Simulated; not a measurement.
## 1T-PtSSe monolayer in a perpendicular field

The cell holds 3 atoms: 1 Se, 1 Pt and 1 S. Its edges and angles: a = 3.622 Å, b = 3.622 Å, c = 20.572 Å, α = 90.0°, β = 90.0°, γ = 120.0°. Vacuum lies along c.

```xyz
3
Lattice="3.6222 0.0000 0.0000 -1.8111 3.1369 0.0000 0.0000 0.0000 20.5720" Properties=species:S:1:pos:R:3
Se    1.8111    1.0456    9.0000
Pt    0.0000    0.0000   10.3535
S     0.0000    2.0913   11.5720
```

* method: plane-wave DFT, PBE-D3(BJ), built-in PAW (and 1 further level or step)
* program: unnamed code
* settings of one run: cutoff 420 eV, 18×18×1 k-mesh, smearing width 0.02585 eV, 1 layers, stack 1T-PtSSe monolayer, PAW set soft 2
* cost: 4 runs, 4.7 min in all on 2 threads of Intel Xeon at 2.50GHz (Skylake/Cascade Lake), shared host (the runs of this entry)
* notes: The program’s warnings: xc potential rough in thin density. Semilocal functionals give gaps that are too small, and excitons are not included. Spin-orbit coupling is left out, which matters for the bands of elements this heavy.
* gap without field: 1.54 eV
* ionisation energy, upper face: 6.34 eV
* electron affinity, upper face: 4.79 eV
* step between the vacuum levels: 0.741 eV
* equivalent conductor thickness, atoms held: 4.71 Å

The induced dipole equals that of a perfect conductor 4.71 Å thick, while the outer atoms lie 2.57 Å apart; an out-of-plane ε follows only once a thickness t is chosen, by 1 − 1/ε = 4.71 Å / t. The two faces differ: the vacuum level above lies 0.74 eV higher than the one below.

[Logs are printed without paths, hosts, clocks, repeated set-up lines and the standing remarks that a program may print on its own settings, such as how far it seeks lower states.]

[Hosts, paths, dates, database ids (printed as entryN), source tags and the programs' standing remarks are cut or masked in the printed files.]

[Maps of the electrostatic potential energy from the program leave out the sawtooth potential of an applied field or a dipole correction, so their vacuum need not be flat; planar profiles and work functions include it.]
